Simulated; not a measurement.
# Sc(0001) / 2 layers Hf(0001) / Sc(0001): conductance against the thread count

Wanted: the least effort in the thread count that serves for the transmission of Sc(0001) / 2 layers Hf(0001) / Sc(0001).

Method: plane-wave DFT, PBE, PAW files; ballistic transport by layer matching (Landauer), zero bias.

## 1. Starting point

The cell holds 10 atoms: 8 Sc and 2 Hf. Cell: a = 3.309 Å, b = 3.309 Å, c = 25.793 Å, α = 90.0°, β = 90.0°, γ = 120.0°. It derives from Sc and Hf. Regions: lead, 8 atoms (8 Sc); films, 2 atoms (2 Hf). The structure is stacked along c, and the current runs across the ab planes.

## 2. Rung 1

This rung of a ladder sets the thread count to 1. Energies from -0.27 to 0.27 eV in steps of 0.036 eV cover the slope of the Fermi function at 300 K, so the program can form a conductance.

Contents of input.yaml:

```yaml
crystal:
  lattice:
    - [3.3088, 0.0, 0.0]
    - [-1.6544, 2.865504856, 0.0]
    - [0.0, 0.0, 25.7928954225]
  atoms:
    - { symbol: Sc, position: [0.3333333333, 0.6666666667, 0.0510605722] }
    - { symbol: Sc, position: [0.6666666667, 0.3333333333, 0.1531817167] }
    - { symbol: Sc, position: [0.3333333333, 0.6666666667, 0.2553028612] }
    - { symbol: Sc, position: [0.6666666667, 0.3333333333, 0.3574240057] }
    - { symbol: Hf, position: [0.3333333333, 0.6666666667, 0.454242289] }
    - { symbol: Hf, position: [0.6666666667, 0.3333333333, 0.545757711] }
    - { symbol: Sc, position: [0.3333333333, 0.6666666667, 0.6425759943] }
    - { symbol: Sc, position: [0.6666666667, 0.3333333333, 0.7446971388] }
    - { symbol: Sc, position: [0.3333333333, 0.6666666667, 0.8468182833] }
    - { symbol: Sc, position: [0.6666666667, 0.3333333333, 0.9489394278] }
kpoints:
  mp_grid: { grid: [11, 11, 1] }
hamiltonian:
  xc: pbe
scf:
  occupations: { method: fermi_dirac, width: 0.1 }
output:
  transmission:
    leads: [[0, 2]]
    kmesh: [16, 16]
    e_range: [-0.27, 0.27]
    de: 0.036
```

The run is started by

```console
> dft run input.yaml --threads 1 --pin off --max-ram 12288MiB --backend cpu --events-out ev --progress --plain --runs-dir out
```

Numbers of over 12 decimals in the logs are rounded to 6 here.

Output:

```text
Engine: dft, aarch64-unknown-linux-gnu
Pseudopotentials: kind: paw
Pseudopotential: Sc, paw, valence charge 11, recommended cutoff 420 eV (normal), Sc.paw
Pseudopotential: Hf, paw, valence charge 26, recommended cutoff 420 eV (normal), Hf.paw
Functional definition: PBE
  parameter kappa = 0.804
  parameter beta = 0.066725
  exchange = pbe_x(kappa = kappa, mu = beta*pi^2/3)
  correlation = pbe_c(beta = beta)
Crystal: 10 atoms, lattice volume = 244.552 Å³
Basis set: ecut = 420 eV, 4851 PW (Γ)
Bands: 84, of which v1, the nominal top of the filled ones, is band 70 counted from 1 (69 counted from 0)
Symmetry: 12 space group operations
Space group: P-3m1 (ITA 164), of the structure as read, at distance tolerance 6.3e-5 Å
k-points: 16 of 121
Non-local potential: Sc, projectors of the file, l = 0: 3, l = 1: 2, l = 2: 3, l = 3: 1
Non-local potential: Hf, projectors of the file, l = 0: 3, l = 1: 2, l = 2: 2, l = 3: 3
PAW form: soft (Blöchl's): semilocal exchange-correlation on the pseudo side does not see the compensation charge
PAW one-centre angular grid: Sc, 590 points (default); XC on 64 Gauss nodes
PAW one-centre angular grid: Hf, 590 points (default); XC on 64 Gauss nodes
Initial density: superposition of atomic densities (neutral atoms: chi_scale 0, normalization atom), corrected by the library's trained network
Initial wavefunctions: pseudopotential atomic-orbital guess
Functional: x = pbe(κ = 0.804, μ = 0.219515), c = pbe(β = 0.066725)
SCF iter   1: F=—  HF=-48529.969683 eV  |F-HF|=—  |Δ(HF+E_count)|=         —  Δρ=1.89e-2  dr2=7.82e1  ethr=1.77e-3  ⟨swp⟩=7.9  Hψ=5056  notcnv=0
preconditioner: auto → Kerker (q_TF=auto, 2.486 Å⁻¹)  [metal: Δε(μ)=0.003 eV  Ē_g=7.539 eV  σ=0.100 eV  W_gap=0.01  n_scr=74 (ndim 8)  ℏωp=18.4 eV  f_vac=0.000  D(μ)=17.10/eV (n_scr^D=166)]
SCF iter   2: F=—  HF=-48529.553301 eV  |F-HF|=—  |Δ(HF+E_count)|=   4.16e-1  Δρ=8.54e-3  dr2=1.75e1  ethr=1.77e-3  ⟨swp⟩=1.5  Hψ=1560  notcnv=0
SCF iter   3: F=—  HF=-48529.419001 eV  |F-HF|=—  |Δ(HF+E_count)|=   1.34e-1  Δρ=2.02e-3  dr2=1.09e-1  ethr=1.77e-3  ⟨swp⟩=2.1  Hψ=1607  notcnv=0
SCF iter   4: F=—  HF=-48529.415601 eV  |F-HF|=—  |Δ(HF+E_count)|=   3.40e-3  Δρ=1.13e-3  dr2=6.89e-3  ethr=7.78e-5  ⟨swp⟩=2.1  Hψ=1864  notcnv=0
SCF iter   5: F=—  HF=-48529.413336 eV  |F-HF|=—  |Δ(HF+E_count)|=   2.26e-3  Δρ=4.73e-4  dr2=4.52e-3  ethr=4.92e-6  ⟨swp⟩=2.6  Hψ=2450  notcnv=0
SCF iter   6: F=—  HF=-48529.413197 eV  |F-HF|=—  |Δ(HF+E_count)|=   1.40e-4  Δρ=2.34e-4  dr2=1.49e-3  ethr=3.23e-6  ⟨swp⟩=1.5  Hψ=1378  notcnv=0
SCF iter   7: F=—  HF=-48529.413160 eV  |F-HF|=—  |Δ(HF+E_count)|=   3.71e-5  Δρ=5.45e-5  dr2=1.86e-5  ethr=1.07e-6  ⟨swp⟩=1.0  Hψ=1344  notcnv=0
SCF iter   8: F=—  HF=-48529.412968 eV  |F-HF|=—  |Δ(HF+E_count)|=   1.92e-4  Δρ=1.68e-5  dr2=4.42e-6  ethr=1.33e-8  ⟨swp⟩=2.0  Hψ=2416  notcnv=0
SCF iter   9: F=—  HF=-48529.412967 eV  |F-HF|=—  |Δ(HF+E_count)|=   6.29e-7  Δρ=4.04e-6  dr2=1.98e-7  ethr=3.16e-9  ⟨swp⟩=2.0  Hψ=1568  notcnv=0
SCF iter  10: F=-48529.412967 eV  HF=-48529.412967 eV  |F-HF|=8.00e-9  |Δ(HF+E_count)|=   2.27e-9  Δρ=1.26e-6  dr2=8.86e-9  ethr=7.14e-11  ⟨swp⟩=5.0  Hψ=3157  notcnv=0
SCF 1 converged in 10 iterations: F = -48529.412967 eV  dr2 = 8.86e-9
  greatest PAW one-centre occupation: 0.999 electrons in one spin orbital (limit 2), on the Hf atom at site 5 (counted from 0), in its partial waves of l = 0
transmission: 108 of 1080 steps passed
transmission: 216 of 1080 steps passed
[...]
transmission: 1080 of 1080 steps passed
SCF converged after 10 iterations
Free energy (F): -48529.412967 eV
Harris-Foulkes:  -48529.412967 eV  (|F-HF|=8.00e-9)
Internal energy: -48528.837638 eV  (E = F + TS)
E sigma→0 (E₀):  -48529.125302 eV
Entropy (-TS):   -0.575329 eV (-57.533 meV/atom)
Fermi energy:    11.053280 eV
--- Per-component energies (eV) ---
  E_band       = -1577.888356
  E_kinetic    = 2928.210077
  E_local      = -46629.487856  (includes V_loc(G=0)·N_el)
  E_nonlocal   = -1823.700850
  E_hartree    = 21795.711517
  E_xc         = -1431.580606
  E_vxc        = -1561.125230  (∫ρ·V_xc dr)
  E_paw        = -21498.757874  (= ΣΔE_a)
  E_vpaw       = 1916.789235  (= ΣTr[D̂ρ^β])
  E_aug_tail   = 0.000085  (compensation charges beyond the density's cutoff)
  E_ewald      = -1869.232131
  E_smearing   = -0.575329  (= −TS)
  E_closure    = 0.000000  (closes the sum)
  Σ components = -48529.412967   (vs F -48529.412967, Δ=0.00e0)
--- Band table (eV; the first three rows and the last of 16) ---
  k-point 0: bands = [... 66 lower, 11.6417, 11.6789, 12.0345, 12.0345, 12.0582, 12.1963, 12.1963, 12.2086, ... 10 higher]
  k-point 1: bands = [... 66 lower, 11.5304, 11.5404, 11.6135, 11.9250, 12.0237, 12.1544, 12.1957, 12.2660, ... 10 higher]
  k-point 2: bands = [... 66 lower, 11.0539, 11.2527, 11.2944, 11.4158, 11.7420, 11.8709, 11.9022, 11.9285, ... 10 higher]
  k-point 15: bands = [... 66 lower, 10.4943, 10.6078, 10.6231, 10.6442, 10.8175, 10.8191, 10.9368, 10.9731, ... 10 higher]
--- Transmission ---
  basis      : 85 plane waves across, 36 finite elements along
  points     : 30, standing for a mesh of 16 x 16
  filling    : by the input's occupations and mesh, since the crystals that have channels conduct as metals do. If one of these is a semiconductor, that mesh has misplaced its level
  energies   : 16 from -0.270000 to 0.270000 eV about the Fermi level, 0.036000 eV apart; the leads are filled to 0.000000 eV, and channels, transmission and decay are at 0.018000 eV
  crystal 0  : Sc2, at the sites [0, 2], period 5.2680 Å, over 21.07 Å; its Hamiltonian steps by up to 3.8 meV
    offset         : up to 0.0000 Å between an atom of the period and one for which it stands
    filled         : 3.2 meV under the level at which it is neutral
    channels       : 1.359375e0 a spin
    conductance    : 1.1452e15 S/m² at 300 K; may be off by some 0.0 % by where its bands' edges are placed, 4.5 % from the k-mesh, 0.1 % from the distance to neutral
    slowest decay  : 0.0104 /Å at (0.3125, 0.3125)
  junction   : crystal 0 to crystal 0, 1.94 to 22.46 Å
    transmission   : 8.499189e-1 a spin
    conductance    : 7.3221e14 S/m² at 300 K (6.9328e14 on every other point, 7.2965e14 on every other energy)
    error estimate : 0.3 % from the energy spacing and 0.0 % from band edges of the leads and from resonances (wavevectors taken as independent; lower de), 9.4 % from the k-mesh, 3.0 % from the steps of its leads' Hamiltonians or their offsets (lay more layers), 0.6 % from the distance to neutral
    resistance     : 4.9252e-4 Ω µm² beyond half of each lead's own
```

It took 4 min on 1 thread of Arm Neoverse N1, shared host; peak memory 0.59 GiB.

Reading the cycles: dr2 is the Hartree energy of the density residual (eV), the measure of convergence; HF is the Harris–Foulkes estimate of the energy, which meets the free energy F at convergence.

Numbers from this step:

```
free energy                                                                : -48529.4130 eV
energy at zero smearing                                                    : -48529.1253 eV
Fermi energy                                                               : 11.05 eV
cell area                                                                  : 9.481 Å²
step of the lead's potential                                               : 3.8 meV
ballistic conductance of the lead                                          : 1.15e15 S/m²
estimated errors of the lead's conductance                                 : 0, 4.5, 0.1 % (band edges, k-mesh, distance from neutral)
lead conductance per cell                                                  : 1.401 G₀
conductance of the junction                                                : 7.32e14 S/m²
junction conductance per cell                                              : 0.8960 G₀
estimated errors of the junction's conductance                             : 0.3, 0, 9.4, 3, 0.6 % (energy step, band edges, k-mesh, leads' steps, distance from neutral)
area resistance that the stack adds (contact term taken off, spin by spin) : 0.4925 fΩ m²
```

Per spin. Transmission, zone mean against energy, zero at the Fermi level:

| energy (eV) | transmission, zone mean |
| --- | --- |
| -0.270 | 0.797 |
| -0.234 | 0.871 |
| -0.198 | 0.915 |
| -0.162 | 0.948 |
| -0.126 | 1.00 |
| -0.090 | 1.02 |
| -0.054 | 0.990 |
| -0.018 | 0.948 |
| 0.018 | 0.850 |
| 0.054 | 0.814 |
| 0.090 | 0.753 |
| 0.126 | 0.606 |
| 0.162 | 0.442 |
| 0.198 | 0.299 |
| 0.234 | 0.299 |
| 0.270 | 0.280 |

Per spin. Table of open channels, zone mean, lead by energy, zero at the Fermi level:

| energy (eV) | open channels, zone mean, lead |
| --- | --- |
| -0.270 | 1.10 |
| -0.234 | 1.12 |
| -0.198 | 1.15 |
| -0.162 | 1.29 |
| -0.126 | 1.36 |
| -0.090 | 1.36 |
| -0.054 | 1.36 |
| -0.018 | 1.41 |
| 0.018 | 1.36 |
| 0.054 | 1.5 |
| 0.090 | 1.36 |
| 0.126 | 1.31 |
| 0.162 | 0.984 |
| 0.198 | 0.609 |
| 0.234 | 0.633 |
| 0.270 | 0.586 |

Transmission over k1 and k2. At -0.0180 eV from the Fermi level (the log's summary may quote the solved energy on the other side of it).

Ten even steps from '0' (0.00) to '9' (1.93):
```
6556556556899998
7544434445795059
8644444444689009
7544304034457959
8534020020435899
7644400000444678
6544000000004456
5544320000023445
6654400000000445
7876444000004446
8998534020020435
7959754430403445
8900986444444446
7950597544434445
6899998655655655
5678787656787876
```
Columns: k1 (b1) from -0.5 to 0.438; rows upwards: k2 (b2) from -0.5 to 0.438.

The lead's potential steps by 3.8 meV from period to period, small in itself. The program estimates the junction's conductance to 9.4 % from the k-mesh, 0.6 % from the leads' distance from neutral and 3 % from their steps.

By hand: 1/G − 1/G_lead = 1/0.7322 − 1/1.145 = 0.493 fΩ m² with G in 10¹⁵ S/m².

## 3. Rung 2

This rung of a ladder sets the thread count to 2.

input.yaml is that of step 2.

The run is started by

```console
> dft run input.yaml --threads 2 --pin off --max-ram 12288MiB --backend cpu --events-out ev --progress --plain --runs-dir out
```

Output:

```text
[...]
Crystal: 10 atoms, lattice volume = 244.552 Å³
Basis set: ecut = 420 eV, 4851 PW (Γ)
Bands: 84, of which v1, the nominal top of the filled ones, is band 70 counted from 1 (69 counted from 0)
Symmetry: 12 space group operations
[...]
k-points: 16 of 121
[...]
--- Transmission ---
  basis      : 85 plane waves across, 36 finite elements along
  points     : 30, standing for a mesh of 16 x 16
[...]
filled         : 3.2 meV under the level at which it is neutral
    channels       : 1.359375e0 a spin
[...]
slowest decay  : 0.0104 /Å at (0.3125, 0.3125)
  junction   : crystal 0 to crystal 0, 1.94 to 22.46 Å
    transmission   : 8.499189e-1 a spin
[...]
resistance     : 4.9252e-4 Ω µm² beyond half of each lead's own
[key lines of the parts left out:]
SCF converged after 10 iterations
Free energy (F): -48529.412967 eV
Fermi energy:    11.053280 eV
```

Wall time 4.7 min (2 threads); peak memory 0.69 GiB.

Per spin. The transmission, zone mean by energy, zero at the Fermi level:

(Unchanged from step 2.)

The conductance of the junction is 7.3e14 S/m², 0 % under the 7.3e14 S/m² of the last finished run, within the error estimates, leads' steps apart, of 9.4 and 9.4 %.

## 4. Rung 3

This rung of a ladder sets the thread count to 4.

input.yaml is that of step 3.

The run is started by

```console
> dft run input.yaml --threads 4 --pin off --max-ram 12288MiB --backend cpu --events-out ev --progress --plain --runs-dir out
```

Output:

```text
[...]
Crystal: 10 atoms, lattice volume = 244.552 Å³
Basis set: ecut = 420 eV, 4851 PW (Γ)
Bands: 84, of which v1, the nominal top of the filled ones, is band 70 counted from 1 (69 counted from 0)
Symmetry: 12 space group operations
[...]
k-points: 16 of 121
[...]
--- Transmission ---
  basis      : 85 plane waves across, 36 finite elements along
  points     : 30, standing for a mesh of 16 x 16
[...]
filled         : 3.2 meV under the level at which it is neutral
    channels       : 1.359375e0 a spin
[...]
slowest decay  : 0.0104 /Å at (0.3125, 0.3125)
  junction   : crystal 0 to crystal 0, 1.94 to 22.46 Å
    transmission   : 8.499193e-1 a spin
[...]
resistance     : 4.9252e-4 Ω µm² beyond half of each lead's own
[key lines of the parts left out:]
SCF converged after 10 iterations
Free energy (F): -48529.412967 eV
Fermi energy:    11.053280 eV
```

Run time: 94 s. Hardware: 4 threads; peak memory 0.89 GiB.

The conductance of the junction is 7.3e14 S/m², 0 % under the 7.3e14 S/m² of the last finished run, within the error estimates, leads' steps apart, of 9.4 and 9.4 %.

## 5. Rung 4

This rung of a ladder sets the thread count to 8.

input.yaml is that of step 4.

The run is started by

```console
> dft run input.yaml --threads 8 --pin off --max-ram 12288MiB --backend cpu --events-out ev --progress --plain --runs-dir out
```

Output:

```text
[...]
Crystal: 10 atoms, lattice volume = 244.552 Å³
Basis set: ecut = 420 eV, 4851 PW (Γ)
Bands: 84, of which v1, the nominal top of the filled ones, is band 70 counted from 1 (69 counted from 0)
Symmetry: 12 space group operations
[...]
k-points: 16 of 121
[...]
--- Transmission ---
  basis      : 85 plane waves across, 36 finite elements along
  points     : 30, standing for a mesh of 16 x 16
[...]
filled         : 3.2 meV under the level at which it is neutral
    channels       : 1.359375e0 a spin
[...]
slowest decay  : 0.0104 /Å at (0.3125, 0.3125)
  junction   : crystal 0 to crystal 0, 1.94 to 22.46 Å
    transmission   : 8.499191e-1 a spin
[...]
resistance     : 4.9252e-4 Ω µm² beyond half of each lead's own
[key lines of the parts left out:]
SCF converged after 10 iterations
Free energy (F): -48529.412967 eV
Fermi energy:    11.053280 eV
```

It took 55 s on 8 threads; peak memory 1.2 GiB.

The conductance of the junction is 7.3e14 S/m², 0 % under the 7.3e14 S/m² of the last finished run, within the error estimates, leads' steps apart, of 9.4 and 9.4 %.

## 6. The ladder

Times are wall times on the hardware named with each run. The series side by side:

| no. | rung | conductance of the junction (S/m²) | area resistance that the stack adds (contact term taken off, spin by spin) (fΩ m²) | time | memory (GiB) |
| --- | --- | --- | --- | --- | --- |
| 1 | 1 | 7.32e14 | 0.4925 | 4 min | 0.59 |
| 2 | 2 | 7.32e14 | 0.4925 | 4.7 min | 0.69 |
| 3 | 4 | 7.32e14 | 0.4925 | 94 s | 0.89 |
| 4 | 8 | 7.32e14 | 0.4925 | 55 s | 1.2 |

The runs together. Transmission, zone mean, 1 = 2 = 4 = 8 against energy, zero at the Fermi level:

| energy (eV) | transmission, zone mean, 1 = 2 = 4 = 8 |
| --- | --- |
| -0.270 | 0.797 |
| -0.234 | 0.871 |
| -0.198 | 0.915 |
| -0.162 | 0.948 |
| -0.126 | 1.00 |
| -0.090 | 1.02 |
| -0.054 | 0.990 |
| -0.018 | 0.948 |
| 0.018 | 0.850 |
| 0.054 | 0.814 |
| 0.090 | 0.753 |
| 0.126 | 0.606 |
| 0.162 | 0.442 |
| 0.198 | 0.299 |
| 0.234 | 0.299 |
| 0.270 | 0.280 |

## 7. Results

```json
{
 "conductance, thread count 1": "0.7322×10¹⁵ S/m²",
 "conductance, thread count 2": "0.7322×10¹⁵ S/m²",
 "conductance, thread count 4": "0.7322×10¹⁵ S/m²",
 "conductance, thread count 8": "0.7322×10¹⁵ S/m²"
}
```

**Reading.** Over the ladder the conductance spans 0 %. From 1 to 8 threads the wall time goes from 4 min to 55 s, a factor of 4.3; the host was shared, so this is rough. The conductance moves by 0 % at most.

[Logs are printed without paths, hosts, clocks, repeated set-up lines and the standing remarks that a program may print on its own settings, such as how far it seeks lower states.]

[Hosts, paths, dates, database ids (printed as entryN), source tags and the programs' standing remarks are cut or masked in the printed files.]
